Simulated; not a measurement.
# ZrSe2/ZrSe2 (1T multilayer): band gap by G0W0 on HSE06

How far does one-shot GW move the HSE06 gap of ZrSe2/ZrSe2 (1T multilayer)?

Main program and level: unnamed code; HSE06, then G0W0 on it, plane waves, PAW.

In doubt: masses and optical values from hybrid runs of this build are listed as unsure (step 3), which bears on the screening that GW takes from such a start.

## Step 1: The structure

The cell holds 6 atoms: 2 Zr and 4 Se. Cell: a = 3.713 Å, b = 3.713 Å, c = 41.400 Å, α = 90.0°, β = 90.0°, γ = 120.0°. Regions: layer 1 (ZrSe2), 3 atoms (1 Zr and 2 Se); layer 2 (ZrSe2), 3 atoms (1 Zr and 2 Se). Vacuum lies along c.

The structure was relaxed with LDA. The runs that relaxed it are not among those shown. The Coulomb interaction is cut off across the vacuum.

## Step 2: HSE06 levels on the mesh and at the corners of the zone

The screened hybrid is the usual rung above semilocal functionals: a quarter of exact exchange, cut off beyond a few ångström.

This step: DFT, HSE06, plane waves, PAW; PAW set soft_1.

Contents of input.yaml:

```yaml
crystal:
  lattice:
    - [3.7126241146, 0.0, 0.0]
    - [-1.8563120573, 3.2152267979, 0.0]
    - [0.0, 0.0, 41.4]
  atoms:
    - { symbol: Zr, position: [0.0, 0.0, 0.4281342289] }
    - { symbol: Se, position: [0.3333333333, 0.6666666667, 0.4661160946] }
    - { symbol: Se, position: [0.6666666667, 0.3333333333, 0.39033827] }
    - { symbol: Zr, position: [0.0, 0.0, 0.5718657711] }
    - { symbol: Se, position: [0.3333333333, 0.6666666667, 0.60966173] }
    - { symbol: Se, position: [0.6666666667, 0.3333333333, 0.5338839054] }
  periodic: [true, true, false]
kpoints:
  mp_grid: { grid: [6, 6, 1] }
  band_path:
    path: [[0.0, 0.0, 0.0], [0.5, 0.0, 0.0], [0.3333333333, 0.3333333333, 0.0]]
    npoints: 1
hamiltonian:
  xc: hse06
  pseudopotentials: { kind: paw, paw: { folder: soft_1 } }
scf:
  occupations: { method: fixed }
  n_extra_bands: 6
output:
  eigenvalues: true
```

On the command line:

```sh
> dft run input.yaml --threads 4 --pin off --max-ram 17510MiB --backend cpu --events-out ev --progress --plain --runs-dir out
```

Numbers of over 12 decimals in the logs are rounded to 6 here.

The program printed:

```text
scf.n_extra_bands = 6 over 44 filled bands (N_el = 88.0): the run solves 50 bands
Engine: dft, aarch64-unknown-linux-gnu
Pseudopotentials: kind: paw
Pseudopotential: Zr, paw, valence charge 12, recommended cutoff 420 eV (normal), soft_1/Zr.paw
Pseudopotential: Se, paw, valence charge 16, recommended cutoff 420 eV (normal), soft_1/Se.paw
Functional definition: HSE06
  parameter a = 0.25
  parameter omega = 0.11/bohr
  exchange = pbe_x - a*pbe_x_sr(omega) + a*exact_x_sr(omega)
  correlation = pbe_c
davidson cushion auto → on  (no smearing: the cushion is to keep the highest requested band from converging to the state above it; pin scf.eigensolver.cushion to override)
Crystal: 6 atoms, lattice volume = 494.189 Å³
Basis set: ecut = 420 eV, 9715 PW (Γ)
Bands: 50, of which v1, the nominal top of the filled ones, is band 44 counted from 1 (43 counted from 0)
Symmetry: 12 space group operations
Space group: P-3m1 (ITA 164), of the structure as read, at distance tolerance 7.9e-5 Å
k-points: 7 of 36
Non-local potential: Zr, projectors of the file, l = 0: 3, l = 1: 2, l = 2: 2, l = 3: 1
Non-local potential: Se, projectors of the file, l = 0: 2, l = 1: 2, l = 2: 3, l = 3: 1
PAW form: soft (Blöchl's): semilocal exchange-correlation on the pseudo side does not see the compensation charge
PAW frozen core: Zr, regenerated for the run's functional, and the local potential with it (the file was generated under x = pbe(κ = 0.804, μ = 0.219515), c = pbe(β = 0.066725))
PAW frozen core: Se, regenerated for the run's functional, and the local potential with it (the file was generated under x = pbe(κ = 0.804, μ = 0.219515), c = pbe(β = 0.066725))
PAW one-centre angular grid: Zr, 590 points (default); XC on 64 Gauss nodes
PAW one-centre angular grid: Se, 590 points (default); XC on 64 Gauss nodes
Initial density: superposition of atomic densities (neutral atoms: chi_scale 0, normalization atom)
Initial wavefunctions: pseudopotential atomic-orbital guess
Functional: x = pbe(κ = 0.804, μ = 0.219515), c = pbe(β = 0.066725), warm-up for x = pbe(κ = 0.804, μ = 0.219515) + 0.25 (exact − pbe) at short range (hse, ω = 0.207870 Å⁻¹), c = pbe(β = 0.066725); HSE06 as pw.x's `hse` composes it (authors' and Libxc's form: `xc: wpbeh`)
iter 1 solved again at ethr=3.44e-3 eV; its pass at ethr=1.00e-1 eV (dr2=3.02e0 eV) is discarded
SCF iter   1: F=—  HF=-30252.831311 eV  |F-HF|=—  |Δ(HF+E_count)|=         —  Δρ=2.06e-2  dr2=3.08e0  ethr=3.44e-3  ⟨swp⟩=4.3  Hψ=1895  notcnv=0
preconditioner: auto → none  [insulator: Δε(μ)=0.773 eV  Ē_g=7.534 eV  n_scr=80 (ndim 8)  ℏωp=9.4 eV  f_vac=0.693]
SCF iter   2: F=—  HF=-30252.066275 eV  |F-HF|=—  |Δ(HF+E_count)|=   7.65e-1  Δρ=9.27e-3  dr2=6.35e-1  ethr=3.44e-3  ⟨swp⟩=3.0  Hψ=921  notcnv=0
SCF iter   3: F=—  HF=-30252.117065 eV  |F-HF|=—  |Δ(HF+E_count)|=   5.08e-2  Δρ=6.93e-3  dr2=8.66e-1  ethr=7.22e-4  ⟨swp⟩=4.0  Hψ=914  notcnv=0
SCF iter   4: F=—  HF=-30252.000970 eV  |F-HF|=—  |Δ(HF+E_count)|=   1.16e-1  Δρ=3.51e-3  dr2=1.79e-1  ethr=7.22e-4  ⟨swp⟩=3.0  Hψ=834  notcnv=0
SCF iter   5: F=—  HF=-30252.008544 eV  |F-HF|=—  |Δ(HF+E_count)|=   7.57e-3  Δρ=2.72e-3  dr2=2.05e-1  ethr=2.04e-4  ⟨swp⟩=3.9  Hψ=851  notcnv=0
iter 6 solved again at ethr=2.02e-5 eV; its pass at ethr=2.04e-4 eV (dr2=1.77e-2 eV) is discarded
SCF iter   6: F=—  HF=-30251.991743 eV  |F-HF|=—  |Δ(HF+E_count)|=   1.68e-2  Δρ=9.62e-4  dr2=1.73e-2  ethr=2.02e-5  ⟨swp⟩=3.3  Hψ=1573  notcnv=0
SCF iter   7: F=—  HF=-30251.990545 eV  |F-HF|=—  |Δ(HF+E_count)|=   1.20e-3  Δρ=1.70e-4  dr2=7.72e-4  ethr=1.96e-5  ⟨swp⟩=3.0  Hψ=797  notcnv=0
SCF iter   8: F=—  HF=-30251.990576 eV  |F-HF|=—  |Δ(HF+E_count)|=   3.01e-5  Δρ=5.56e-5  dr2=7.39e-6  ethr=8.77e-7  ⟨swp⟩=4.1  Hψ=979  notcnv=0
[...]
SCF 1 stopped early in 9 iterations: F = -30251.990580 eV  dr2 = 1.21e-6
  greatest PAW one-centre occupation: 1.000 electrons in one spin orbital (limit 2), on the Se atom at site 5 (counted from 0), in its partial waves of l = 2
Initial density: handed on by an earlier stage of this run
Initial wavefunctions: those handed on with the density
Functional: x = pbe(κ = 0.804, μ = 0.219515) + 0.25 (exact − pbe) at short range (hse, ω = 0.207870 Å⁻¹), c = pbe(β = 0.066725); HSE06 as pw.x's `hse` composes it (authors' and Libxc's form: `xc: wpbeh`)
Exchange kernel: α = 0.2500, screened, ω = 0.2079 Å⁻¹, Wigner–Seitz truncation, v(0) = 1046.5052 eV·Å³, q-mesh 6×6×1, nearest image of the exchange supercell L = 22.28 Å, pair-density grid 15×15×180, without the augmentation charges, whose exchange is taken in its separable form by FFT convolution over the k-point mesh (sized by the pseudopotential files, 24×24×288 at the most), smooth part of the exact exchange by density-matrix convolution
Frozen-core exchange: fock
[...]
preconditioner: auto → none  [insulator: Δε(μ)=1.073 eV  Ē_g=8.651 eV  n_scr=80 (ndim 8)  ℏωp=9.4 eV  f_vac=0.698]
[...]
SCF iter   4: F=—  HF=-30263.259754 eV  |F-HF|=—  |Δ(HF+E_count)|=   2.41e-2  Δρ=5.41e-4  dr2=2.34e-3  ethr=1.37e-8  ⟨swp⟩=7.1  Hψ=1732  notcnv=0  defer=5
SCF iter   5: F=—  HF=-30263.259326 eV  |F-HF|=—  |Δ(HF+E_count)|=   4.28e-4  Δρ=1.91e-4  dr2=3.36e-4  ethr=1.37e-8  ⟨swp⟩=5.0  Hψ=1350  notcnv=0
SCF iter   6: F=—  HF=-30263.260164 eV  |F-HF|=—  |Δ(HF+E_count)|=   8.39e-4  Δρ=1.31e-4  dr2=3.12e-4  ethr=1.37e-8  ⟨swp⟩=5.4  Hψ=1355  notcnv=0
SCF iter   7: F=-30263.260089 eV  HF=-30263.260102 eV  |F-HF|=1.35e-5  |Δ(HF+E_count)|=   6.21e-5  Δρ=2.68e-5  dr2=2.11e-5  ethr=1.37e-8  ⟨swp⟩=4.0  Hψ=1068  notcnv=0
SCF 2 stopped early in 7 iterations: F = -30263.260089 eV  dr2 = 2.11e-5
hybrid outer 1: dexx = +3.369e-2 eV, tail = 2.79e-4 eV
Exchange kernel: α = 0.2500, screened, ω = 0.2079 Å⁻¹, Wigner–Seitz truncation, v(0) = 1046.5052 eV·Å³, q-mesh 6×6×1, nearest image of the exchange supercell L = 22.28 Å, pair-density grid 15×15×180, without the augmentation charges, whose exchange is taken in its separable form by FFT convolution over the k-point mesh (sized by the pseudopotential files, 24×24×288 at the most), smooth part of the exact exchange by density-matrix convolution
Frozen-core exchange: fock
SCF iter   1: F=—  HF=-30263.260624 eV  |F-HF|=—  |Δ(HF+E_count)|=         —  Δρ=2.87e-5  dr2=4.63e-6  ethr=1.59e-6  ⟨swp⟩=3.3  Hψ=786  notcnv=0
preconditioner: auto → none  [insulator: Δε(μ)=0.883 eV  Ē_g=8.418 eV  n_scr=80 (ndim 8)  ℏωp=9.4 eV  f_vac=0.699]
SCF iter   2: F=—  HF=-30263.260629 eV  |F-HF|=—  |Δ(HF+E_count)|=   5.08e-6  Δρ=2.02e-5  dr2=2.33e-6  ethr=4.73e-9  ⟨swp⟩=4.9  Hψ=1378  notcnv=0
SCF iter   3: F=—  HF=-30263.260628 eV  |F-HF|=—  |Δ(HF+E_count)|=   4.82e-7  Δρ=6.52e-6  dr2=6.32e-7  ethr=2.12e-9  ⟨swp⟩=3.0  Hψ=793  notcnv=0
SCF iter   4: F=—  HF=-30263.260631 eV  |F-HF|=—  |Δ(HF+E_count)|=   2.79e-6  Δρ=5.41e-6  dr2=5.07e-7  ethr=2.68e-10  ⟨swp⟩=6.0  Hψ=1326  notcnv=0
iter 5 solved again at ethr=1.45e-11 eV; its pass at ethr=2.68e-10 eV (dr2=1.28e-8 eV) is discarded
SCF iter   5: F=-30263.260631 eV  HF=-30263.260631 eV  |F-HF|=1.50e-8  |Δ(HF+E_count)|=   1.06e-7  Δρ=9.90e-7  dr2=2.90e-8  ethr=1.45e-11  ⟨swp⟩=2.9  Hψ=1672  notcnv=0
SCF 3 converged in 5 iterations: F = -30263.260631 eV  dr2 = 2.90e-8
hybrid outer 2: dexx = +3.517e-6 eV, tail = 1.28e-7 eV, Δε = 5.66e-3 eV (about 2.12e-4 eV left of the loop's levels)
NSCF: frozen V_eff on 3 k-points
hybrid SCF converged: 2 outer / 12 inner (+9 warm-up), last move |dexx| = 3.52e-6 eV, tail = 1.28e-7 eV
Stability not checked: this state was not tested for a lower state beside it, because the functional holds exact exchange (a hybrid, or Hartree-Fock), whose exchange loop this test does not read (fock_operator; see scf.lower_state_search)
Free energy (F): -30263.260631 eV
Frozen-core exchange: fock
Harris-Foulkes:  -30263.260631 eV  (|F-HF|=1.50e-8)
Internal energy: -30263.260631 eV  (E = F + TS)
E sigma→0 (E₀):  -30263.260631 eV
Fermi energy:    -5.957923 eV
--- Per-component energies (eV) ---
  E_band       = -3298.140205
  E_kinetic    = 1075.855280
  E_local      = -396885.598766  (includes V_loc(G=0)·N_el)
  E_nonlocal   = -1280.349132
  E_hartree    = 197848.034191
  E_xc         = -527.290410
  E_vxc        = -585.977892  (∫ρ·V_xc dr)
  E_exx        = -336.539377  (= α·E_x^exact, valence–valence)
  E_paw        = -14238.477343  (= ΣΔE_a)
  E_vpaw       = -645.043610  (= ΣTr[D̂ρ^β])
  E_aug_tail   = -0.001551  (compensation charges beyond the density's cutoff)
  E_ewald      = 184086.178567
  E_core_change = -5.072091  (= ΣΔE_core)
  E_smearing   = -0.000000  (= −TS)
  E_closure    = 0.000000  (closes the sum)
  Σ components = -30263.260631   (vs F -30263.260631, Δ=-7.28e-12)
--- Band table (eV; the first three rows and the last of 7) ---
  k-point 0: bands = [... 40 lower, -6.1139, -6.1139, -5.9579, -5.9579, -4.1832, -4.1832, -4.1587, -4.1587, ... 2 higher]
  k-point 1: bands = [... 40 lower, -7.1764, -6.8719, -6.6782, -6.4641, -4.2544, -4.2471, -3.3189, -3.3025, ... 2 higher]
  k-point 2: bands = [... 40 lower, -7.7856, -7.4024, -7.1651, -7.0773, -4.8369, -4.7330, -2.6015, -2.5236, ... 2 higher]
  k-point 6: bands = [... 40 lower, -8.6318, -8.4033, -8.4033, -8.1898, -3.2529, -3.2036, -2.8026, -2.8026, ... 2 higher]
  the weakly bound empty levels are not read free of the cell's end (exact_exchange)
```

It took 2.4 min on 4 threads of Arm Neoverse V2, shared host; peak memory 8.7 GiB; 9.1 min of CPU time.

The column dr2 measures how far the density is from self-consistency, as an energy; F and HF (Harris–Foulkes) agree once it is small.

This step gave:

```yaml
gap: 0.8830 eV
valence_top_at: Γ
conduction_bottom_at: M
least_direct_gap: 1.775 eV
cell_height: 41.4 Å
thickness_between_outer_atoms: 9.080 Å
ionisation_potential_top_face: 5.958 eV
electron_affinity_top_face: 5.075 eV
exact_exchange_fraction: 0.25
```

The gap is indirect, with the least direct gap 0.89 eV higher.

## Step 3: G0W0 on the 6×6×1 mesh

G0W0 replaces the xc potential by the self-energy, built once from these orbitals. Only a window of levels is corrected, while the sums run over the empty bands that the input names. This step takes PAW set soft_1 files.

This step: G0W0 on HSE06, plane waves, PAW; PAW set soft_1.

input.yaml, as its differences from that of step 2:

```diff
@@ -15,5 +15,2 @@
   mp_grid: { grid: [6, 6, 1] }
-  band_path:
-    path: [[0.0, 0.0, 0.0], [0.5, 0.0, 0.0], [0.3333333333, 0.3333333333, 0.0]]
-    npoints: 1
 hamiltonian:
@@ -23,4 +20,7 @@
   occupations: { method: fixed }
-  n_extra_bands: 6
-output:
-  eigenvalues: true
+gw:
+  n_empty_bands: 273
+  ecut_chi: 39
+  qp_bands: [v2, c2]
+  qp_kpoints: band_edges
+  screening: { model: contour_deformation }
```

The program printed:

```text
[...]
Crystal: 6 atoms, lattice volume = 494.189 Å³
Basis set: ecut = 420 eV, 9715 PW (Γ)
Bands: 53, of which v1, the nominal top of the filled ones, is band 44 counted from 1 (43 counted from 0)
[... 1 set-up line as in the run before ...]
[...]
k-points: 7 of 36
[...]
SCF iter   9: F=-30251.990577 eV  HF=-30251.990582 eV  |F-HF|=4.87e-6  |Δ(HF+E_count)|=   1.67e-6  Δρ=2.37e-5  dr2=4.99e-6  ethr=3.34e-8  ⟨swp⟩=4.3  Hψ=1243  notcnv=0  defer=1
SCF 1 stopped early in 9 iterations: F = -30251.990577 eV  dr2 = 4.99e-6
[...]
Frozen-core exchange: fock
SCF iter   1: F=—  HF=-30263.348580 eV  |F-HF|=—  |Δ(HF+E_count)|=         —  Δρ=5.05e-3  dr2=4.24e-1  ethr=5.68e-8  ⟨swp⟩=14.1  Hψ=2329  notcnv=0
[...]
SCF iter   7: F=-30263.260112 eV  HF=-30263.260114 eV  |F-HF|=1.92e-6  |Δ(HF+E_count)|=   4.00e-5  Δρ=1.34e-5  dr2=1.16e-5  ethr=5.68e-8  ⟨swp⟩=4.0  Hψ=974  notcnv=0
SCF 2 stopped early in 7 iterations: F = -30263.260112 eV  dr2 = 1.16e-5
hybrid outer 1: dexx = +3.215e-2 eV, tail = 2.50e-4 eV
[...]
Frozen-core exchange: fock
SCF iter   1: F=—  HF=-30263.260626 eV  |F-HF|=—  |Δ(HF+E_count)|=         —  Δρ=3.09e-5  dr2=8.71e-6  ethr=1.42e-6  ⟨swp⟩=2.4  Hψ=822  notcnv=0
[...]
SCF iter   5: F=-30263.260631 eV  HF=-30263.260631 eV  |F-HF|=6.45e-9  |Δ(HF+E_count)|=   2.04e-8  Δρ=7.53e-7  dr2=1.50e-8  ethr=5.05e-12  ⟨swp⟩=3.4  Hψ=1802  notcnv=0
SCF 3 converged in 5 iterations: F = -30263.260631 eV  dr2 = 1.50e-8
[...]
NSCF: frozen V_eff on 7 k-points
Exchange-term sweep: 0 of 7 (spin, k) points
Exchange-term sweep: 1 of 7 (spin, k) points, by pair densities for want of memory
Exchange-term sweep: 2 of 7 (spin, k) points, by pair densities for want of memory
Exchange-term sweep: 3 of 7 (spin, k) points, by pair densities for want of memory
Exchange-term sweep: 4 of 7 (spin, k) points, by pair densities for want of memory
Exchange-term sweep: 5 of 7 (spin, k) points, by pair densities for want of memory
Exchange-term sweep: 6 of 7 (spin, k) points, by pair densities for want of memory
Exchange-term sweep: 7 of 7 (spin, k) points, by pair densities for want of memory
G₀W₀ screening: q 1/7
[... further progress lines ...]
[...]
Free energy (F): -30263.260631 eV
Frozen-core exchange: fock
[...]
Internal energy: -30263.260631 eV  (E = F + TS)
E sigma→0 (E₀):  -30263.260631 eV
Fermi energy:    -5.957910 eV
[...]
--- Band table (eV; the first three rows and the last of 7) ---
  k-point 0: bands = [... 40 lower, -6.1139, -6.1139, -5.9579, -5.9579, -4.1832, -4.1832, -4.1587, -4.1587]
  k-point 1: bands = [... 40 lower, -7.1764, -6.8719, -6.6782, -6.4641, -4.2545, -4.2471, -3.3189, -3.3025]
  k-point 2: bands = [... 40 lower, -7.7856, -7.4024, -7.1651, -7.0773, -4.8369, -4.7330, -2.6015, -2.5236]
  k-point 6: bands = [... 40 lower, -8.6318, -8.4033, -8.4033, -8.1898, -3.2530, -3.2037, -2.8027, -2.8027]
  the weakly bound empty levels are not read free of the cell's end (exact_exchange)
  guard bands above this table: 5 of the run's 53 bands. The solve was not asked for them (output.publish_guard_bands: true or output.eigenvalues: true publishes all)
--- G₀W₀: contour deformation, 7 samples at zero and on the imaginary axis and 2 off it, 36 q-points, 273 empty bands' worth ---
  eigenvalues of the whole cell's RPA ε∞ on this k-mesh (on a slab, of 1 + 4πα/V) = 1.2389, 4.5805, 4.5805; static W/v taken at q = 0 is 0.387654
  bands read: the sum over 317 bands ends inside a degenerate multiplet in 2 slots, whose members it reads at an even weight; the widest, k=0: bands 317 to 318 (counted from 1) at 1/2 each
  gw.qp_kpoints: band_edges: 4 of 7 stored k-points solved, in 1 pass; an edge of the gap read off the rows below is read off those points alone
    valence top: of the k-points left out ik 4 came nearest to being solved in a further pass, in band 44 (counted from 1, as in the quasiparticle table): it holds the edge there only if its correction is more favourable than any solved in that band by at least 0.964 eV; those differ by 0.058 eV
    conduction bottom: of the k-points left out ik 5 came nearest to being solved in a further pass, in band 45 (counted from 1, as in the quasiparticle table): it holds the edge there only if its correction is more favourable than any solved in that band by at least 0.932 eV; those differ by 0.078 eV
    ik  band        ε_KS         Σx   Σc(E_QP)       V_xc       Z   E_QP_lin       E_QP  E_QP is
     0    43     -5.9579   -17.6412     1.6696   -16.2822  0.7676    -5.6493    -5.6473  root
     0    44     -5.9579   -17.6412     1.6696   -16.2822  0.7676    -5.6493    -5.6473  root
     0    45     -4.1832   -10.2130    -4.2555   -15.0750  0.7483    -3.5650    -3.5768  root
     0    46     -4.1832   -10.2130    -4.2555   -15.0750  0.7483    -3.5650    -3.5768  root
     1    43     -6.6782   -17.0753     1.5285   -15.8158  0.7601    -6.4108    -6.4092  root
     1    44     -6.4641   -17.1627     1.8032   -15.6249  0.7606    -6.2003    -6.1987  root
     1    45     -4.2545    -9.9667    -4.0528   -14.5861  0.7502    -3.6777    -3.6879  root
     1    46     -4.2471   -10.0508    -4.0145   -14.6432  0.7513    -3.6587    -3.6692  root
     2    43     -7.1651   -17.3833     1.8943   -15.7396  0.7560    -6.9160    -6.9144  root
     2    44     -7.0773   -17.3224     1.9898   -15.5920  0.7532    -6.8195    -6.8179  root
     2    45     -4.8369    -9.6326    -3.7582   -13.9189  0.7573    -4.3009    -4.3089  root
     2    46     -4.7330    -9.8417    -3.7162   -14.1096  0.7570    -4.1724    -4.1814  root
     3    43     -7.3923   -17.2357     2.0732   -15.4004  0.7500    -7.1561    -7.1544  root
     3    44     -7.1515   -17.6574     2.0728   -15.8376  0.7573    -6.9001    -6.8985  root
     3    45     -5.0749    -9.7369    -3.6048   -13.8706  0.7591    -4.5383    -4.5461  root
     3    46     -4.9481    -9.9909    -3.5698   -14.1175  0.7584    -4.3824    -4.3913  root
```

Elapsed: 12 min, on 4 threads; peak memory 8.7 GiB; 46 min of CPU time.

This step gave:

| Item | Value |
| --- | --- |
| bands summed | 317 |
| plane waves in the screening matrix | 241 |
| q-points in the mesh | 36 |
| G0W0 gap on the mesh | 1.101 eV |
| k of the valence top | 0, 0, 0 |
| k of the conduction bottom | 0, -0.5, 0 |
| starting gap on the mesh | 0.8830 eV |
| Z at the valence top | 0.7676 |
| Z at the conduction bottom | 0.7591 |
| least direct G0W0 gap on the computed points | 2.070 eV |

The gap on the mesh goes from 0.88 eV to 1.10 eV, a correction of +0.22 eV. Between the two edge states, bare exchange in place of the xc potential would open the gap by 5.49 eV, and correlation takes back 5.27 eV.

Limits: finite bands, cutoff and mesh; coarse mesh for a sheet; no spin-orbit coupling. v1 is the top filled band, c1 the lowest empty one. The levels before and after the correction (eV, zero at the valence-band top of each column):

```
       conduction bottom  valence top
HSE06               0.88         0.00
 G0W0               1.10         0.00
```

```
               level  occupation  energy (eV)
HSE06        Γ v2-v1           2        0.000
HSE06        Γ c1-c2           0        1.775
HSE06  (0 -0.5 0) v2           2       -1.434
HSE06  (0 -0.5 0) v1           2       -1.194
HSE06  (0 -0.5 0) c1           0        0.883
HSE06  (0 -0.5 0) c2           0        1.010
 G0W0        Γ v2-v1           2        0.000
 G0W0        Γ c1-c2           0        2.070
 G0W0  (0 -0.5 0) v2           2       -1.507
 G0W0  (0 -0.5 0) v1           2       -1.251
 G0W0  (0 -0.5 0) c1           0        1.101
 G0W0  (0 -0.5 0) c2           0        1.256
```

How the two edges are built up, in eV (the quasiparticle level is the starting level plus Σx plus Σc less Vxc):

```
 run               edge  start      Σx     Σc     Vxc     Z     QP
G0W0        valence top  -5.96  -17.64   1.67  -16.28  0.77  -5.65
G0W0  conduction bottom  -5.07   -9.74  -3.60  -13.87  0.76  -4.55
```

For a hybrid start, Vxc holds its share of exact exchange.

## Step 4: Results

```yaml
hse06_gap: 0.88 eV, indirect
g0w0_gap_on_the_mesh: 1.10 eV, from k = Γ to k = (0.000, -0.500, 0.000)
gw_settings: 6×6×1 mesh, 273 empty bands, screening to 39 eV, PAW set soft_1 files
known_limits: not at the basis limit; coarse mesh for a sheet; no spin-orbit coupling
```

**Reading.** G0W0 changes the gap by +0.22 eV, from 0.88 eV to 1.10 eV on the mesh: the valence edge shifts by +0.31 eV and the conduction edge by +0.53 eV on the run's own scale; in a sheet such absolute shifts are far from their band limit. Z is 0.77 and 0.76 at the edges, as usual for well-defined quasiparticles. The GW step took 12 min, about 5.0 times the 2.4 min of the HSE06 step. Bands and cutoff are finite, so the gap is not at the basis limit. The miss can reach some tenths of an eV and take either sign; the mesh is an error of its own. Mesh or cutoff lie under what a gap needs, so these runs test behaviour and cost; their gaps are not to be quoted. The mesh in the plane is coarse for a sheet; gap and any exciton binding can still move on denser ones. The many-body steps are scalar-relativistic: spin-orbit coupling is not in them.

[Paths, hosts, dates, memory and timing lines, banners, echoed tables and standing remarks are left out of the program output.]

[Logs are printed without paths, hosts, clocks, repeated set-up lines and the standing remarks that a program may print on its own settings, such as how far it seeks lower states.]

[Runs of the session that timed out or met a known fault of the program may be left out.]

[Cells called generated may have been cut or substituted from an entry of the Crystallography Open Database or the Materials Project.]

[Hosts, paths, dates, database ids (printed as entryN), source tags and the programs' standing remarks are cut or masked in the printed files.]
